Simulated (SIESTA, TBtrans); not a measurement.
# 3 atomic layers of Ge(001) between NiSi2(001) leads (relaxed at zero bias, lead layers held): electron transport, part 2 of 2

A study of how the conductance of 3 atomic layers of Ge(001) between NiSi2(001) leads (relaxed at zero bias, lead layers held) changes with the level of theory. The current runs along the third cell vector; the first and last atoms are layers of the leads.

SIESTA 5.4.2 and TBtrans 5.4.2; PBE, numerical atomic orbitals (DZP), PseudoDojo norm-conserving files converted to PSML; other levels are named step by step (the session's first sound run).

So far, conductance (G₀): step 5 (transmission at zero bias, case PBE, DZP, periodic) 0.391. Also open channels of the lead: step 5 0.984.

### 6. Self-consistent junction, 0 V, case basis SZP

This step: PBE, numerical atomic orbitals (SZP), PseudoDojo norm-conserving files converted to PSML; periodic run of the junction (SIESTA 5.4.2).

Changed here: basis SZP. A smaller basis is cheaper as a rule and a larger one more complete; the conductance shows what that is worth. The electrode was run again at this level first.

Input file DEV.fdf:

```
SystemLabel DEV
NumberOfAtoms 41
NumberOfSpecies 3
%block ChemicalSpeciesLabel
  1 28 Ni
  2 14 Si
  3 32 Ge
%endblock ChemicalSpeciesLabel
LatticeConstant 1.0 Ang
%block LatticeVectors
  3.846661 0.000000 0.000000
  0.000000 3.846661 0.000000
  0.000000 0.000000 38.584000
%endblock LatticeVectors
AtomicCoordinatesFormat Ang
%block AtomicCoordinatesAndAtomicSpecies
  0.000000 0.000000 0.680000 1
  1.923330 0.000000 2.040000 2
  0.000000 1.923330 2.040000 2
  1.923330 1.923330 3.400000 1
  1.923330 0.000000 4.760000 2
  0.000000 1.923330 4.760000 2
  0.000000 0.000000 6.120000 1
  1.923330 0.000000 7.480000 2
  0.000000 1.923330 7.480000 2
  1.923330 1.923330 8.840000 1
  1.923330 0.000000 10.200000 2
  0.000000 1.923330 10.200000 2
  -0.000002 -0.000002 11.482782 1
  1.923330 -0.000002 12.769341 2
  -0.000002 1.923333 12.784280 2
  1.923329 1.923328 14.074036 1
  1.923333 -0.000001 15.301713 2
  -0.000001 1.923334 15.438019 2
  0.000018 0.000015 17.018815 3
  1.923345 -0.000063 18.610722 3
  1.923171 1.923265 20.205251 3
  1.923338 -0.000027 21.938548 2
  -0.000112 1.923332 21.798682 2
  0.000009 0.000002 23.172951 1
  1.923331 0.000002 24.500791 2
  0.000006 1.923331 24.487697 2
  1.923332 1.923331 25.803086 1
  1.923332 0.000000 27.102020 2
  -0.000001 1.923331 27.106670 2
  0.000000 0.000000 28.384000 1
  1.923330 0.000000 29.744000 2
  0.000000 1.923330 29.744000 2
  1.923330 1.923330 31.104000 1
  1.923330 0.000000 32.464000 2
  0.000000 1.923330 32.464000 2
  0.000000 0.000000 33.824000 1
  1.923330 0.000000 35.184000 2
  0.000000 1.923330 35.184000 2
  1.923330 1.923330 36.544000 1
  1.923330 0.000000 37.904000 2
  0.000000 1.923330 37.904000 2
%endblock AtomicCoordinatesAndAtomicSpecies
XC.Functional GGA
XC.Authors PBE
PAO.BasisSize SZP
PAO.EnergyShift 0.01 Ry
PAO.SplitNorm 0.15
Mesh.Cutoff 300 Ry
ElectronicTemperature 300 K
Spin non-polarized
MaxSCFIterations 200
SCF.MustConverge true
SCF.DM.Tolerance 0.0001
SCF.H.Tolerance 0.001 eV
SCF.Mixer.Method Pulay
SCF.Mixer.Weight 0.05
SCF.Mixer.History 10
WriteMullikenPop 1
%block kgrid.MonkhorstPack
  8 0 0 0.0
  0 8 0 0.0
  0 0 2 0.0
%endblock kgrid.MonkhorstPack
%block TS.Elecs
  Left
  Right
%endblock TS.Elecs
%block TS.Elec.Left
  HS ELEC.TSHS
  DM-init bulk
  chemical-potential Left
  semi-inf-direction -A3
  electrode-position 1
  bulk true
  Eta 0.0001 eV
  Out-of-core true
  tbt.Out-of-core false
%endblock TS.Elec.Left
%block TS.Elec.Right
  HS ELEC.TSHS
  DM-init bulk
  chemical-potential Right
  semi-inf-direction +A3
  electrode-position end -1
  bulk true
  Eta 0.0001 eV
  Out-of-core true
  tbt.Out-of-core false
%endblock TS.Elec.Right
%block TS.ChemPots
  Left
  Right
%endblock TS.ChemPots
%block TS.ChemPot.Left
  mu V/2
  contour.eq
    begin
      C-Left
      T-Left
    end
%endblock TS.ChemPot.Left
%block TS.Contour.C-Left
  part circle
  from -130.0 eV + V/2 to -10 kT + V/2
  points 40
  method g-legendre
%endblock TS.Contour.C-Left
%block TS.Contour.T-Left
  part tail
  from prev to inf
  points 10
  method g-fermi
%endblock TS.Contour.T-Left
%block TS.ChemPot.Right
  mu -V/2
  contour.eq
    begin
      C-Right
      T-Right
    end
%endblock TS.ChemPot.Right
%block TS.Contour.C-Right
  part circle
  from -130.0 eV - V/2 to -10 kT - V/2
  points 40
  method g-legendre
%endblock TS.Contour.C-Right
%block TS.Contour.T-Right
  part tail
  from prev to inf
  points 10
  method g-fermi
%endblock TS.Contour.T-Right
TS.Elecs.Neglect.Principal true
TS.Contours.Eq.Pole 2.5 eV
%block TS.Contours.nEq
  neq
%endblock TS.Contours.nEq
%block TS.Contour.nEq.neq
  part line
  from -|V|/2 - 5 kT to |V|/2 + 5 kT
  delta 0.02 eV
  method mid-rule
%endblock TS.Contour.nEq.neq
Diag.ParallelOverK true
SaveElectrostaticPotential true
DM.UseSaveDM true
SolutionMethod diagon
TS.HS.Save true
```

Started as:

```console
OMP_NUM_THREADS=1 mpirun -n 4 siesta DEV.fdf > szp.scf0.out
```

The job ended after 7.2 min (4 MPI ranks of Intel Xeon Platinum 8259CL at 2.50GHz (Skylake/Cascade Lake), shared host; peak memory 1.6 GiB).

This step gave:

```
free energy  : -65052.7113 eV
Fermi energy : -3.610 eV
orbitals     : 432
lead step    : -0.06568 eV
```

Counted from each run's Fermi level, the end layer's on-site energies lie 0.066 eV from those of the bulk electrode, a step that scatters a little. The largest force on an atom between the electrode layers is 0.65 eV/Å.

### 7. T(E) at 0 V, case basis SZP

This step: PBE, numerical atomic orbitals (SZP), PseudoDojo norm-conserving files converted to PSML; Hamiltonian of the periodic cell between leads' self-energies (TBtrans 5.4.2).

Input file TBT.fdf:

```
TS.Voltage 0 eV
TBT.HS DEV.TSHS
%block TBT.k
  14 0 0 0.0
  0 14 0 0.0
  0 0 1 0.0
%endblock TBT.k
%block TBT.Contour.line
  from -1.02 eV to 1.02 eV
  delta 0.04 eV
  method mid-rule
%endblock TBT.Contour.line
TBT.T.Bulk true
TBT.DOS.Gf true
TBT.T.Eig 0
TBT.Elecs.Eta 0.0001 eV
%include DEV.fdf
```

Started as:

```console
OMP_NUM_THREADS=1 mpirun -n 4 tbtrans TBT.fdf > szp.tbt0.out
```

Run time: 5.2 min. Hardware: 4 MPI ranks; peak memory 0.26 GiB.

This step gave:

| Quantity | Value |
| --- | --- |
| transmission at the Fermi level | 0.3400 |
| open channels of the lead | 1.025 |
| conductance | 0.3458 G₀ |
| conductance per area | 1.81e14 S/m² |

One spin. The transmission by energy, zero at the Fermi level:

| energy (eV) | transmission |
| --- | --- |
| -1.000 | 0.448 |
| -0.920 | 0.466 |
| -0.880 | 0.481 |
| -0.800 | 0.430 |
| -0.720 | 0.383 |
| -0.600 | 0.392 |
| -0.520 | 0.336 |
| -0.440 | 0.287 |
| -0.320 | 0.240 |
| -0.240 | 0.250 |
| -0.160 | 0.339 |
| -0.040 | 0.324 |
| 0.000 | 0.340 |
| 0.040 | 0.368 |
| 0.160 | 0.461 |
| 0.240 | 0.434 |
| 0.320 | 0.462 |
| 0.440 | 0.479 |
| 0.520 | 0.500 |
| 0.600 | 0.499 |
| 0.720 | 0.530 |
| 0.800 | 0.621 |
| 0.920 | 0.774 |
| 0.960 | 0.824 |
| 1.000 | 0.787 |

The conductance is 0.346 G0, 11 % under that of the case PBE, DZP, periodic. Per area that is a resistance of 0.00552 Ω µm², or 3.62 fΩ m² once the contact resistance of the lead's 1.003 channels (thermal mean) is taken off.

### 8. Levels compared

This step: transmission of one junction over levels of basis, functional and code, with cost (SIESTA post-processed).

The levels are set side by side. They share one geometry, unless a row names other leads, so they differ by the settings that each row names.

Times from shared hosts. Ladder, by row:

```csv
level,program,"T at E_F, sum over listed spins",conductance (G0),r.m.s. of T(E) from the first row,"core-minutes, all zero-bias steps"
"PBE, DZP, periodic",TBtrans,0.4038,0.3907,0,131.2
basis SZP,TBtrans,0.34,0.3458,0.03759,54.29
```

1e-10 stands for smaller values and for energies where a level's lead has no channel. The transmission by energy, zero at the Fermi level:

| energy (eV) | PBE, DZP, periodic | basis SZP |
| --- | --- | --- |
| -1.000 | 0.454 | 0.448 |
| -0.920 | 0.434 | 0.466 |
| -0.840 | 0.489 | 0.464 |
| -0.800 | 0.447 | 0.430 |
| -0.720 | 0.407 | 0.383 |
| -0.600 | 0.413 | 0.392 |
| -0.520 | 0.371 | 0.336 |
| -0.440 | 0.306 | 0.287 |
| -0.320 | 0.286 | 0.240 |
| -0.240 | 0.249 | 0.250 |
| -0.160 | 0.395 | 0.339 |
| -0.040 | 0.368 | 0.324 |
| 0.000 | 0.404 | 0.340 |
| 0.040 | 0.393 | 0.368 |
| 0.160 | 0.506 | 0.461 |
| 0.240 | 0.452 | 0.434 |
| 0.320 | 0.504 | 0.462 |
| 0.440 | 0.538 | 0.479 |
| 0.520 | 0.540 | 0.500 |
| 0.600 | 0.550 | 0.499 |
| 0.720 | 0.548 | 0.530 |
| 0.800 | 0.697 | 0.621 |
| 0.920 | 0.829 | 0.774 |
| 0.960 | 0.833 | 0.824 |
| 1.000 | 0.759 | 0.787 |

### 9. What came out

* conductance, PBE, DZP, periodic: 0.391 G₀
* conductance, basis SZP: 0.346 G₀
* largest force component left on a free atom in the relaxation shown, at its settings: 0.0639 eV/Å

In words: The conductance is 0.391 G0 by PBE, DZP, periodic and spans 0.346 (basis SZP) to 0.391 G0 (PBE, DZP, periodic) over the 2 levels of the ladder counted here; side tests aren't counted. So the choice hardly matters here. In the case PBE, DZP, periodic the junction passes 39 % of what the lead's channels allow. Among rungs that give a conductance the cost spans 54 to 131 core-minutes on shared hosts, where costs within about 30 % count as alike and the number of cycles enters too; no other level comes within 10 % of the conductance by PBE, DZP, periodic. The transverse mesh and the energy step were not refined, so the conductance is not shown to be converged. The film is strained to the lead's lattice, with one termination and registry. Of the session's 8 records, 1 is not shown: repeated electrode runs and relaxations, cycles of the same form as earlier ones, some side tests of settings, or summaries that rest on unsound runs.

[Logs are printed without paths, hosts, clocks, repeated set-up lines and the standing remarks that a program may print on its own settings, such as how far it seeks lower states.]

[Hosts, paths, dates, database ids (printed as entryN), source tags and the programs' standing remarks are cut or masked in the printed files.]
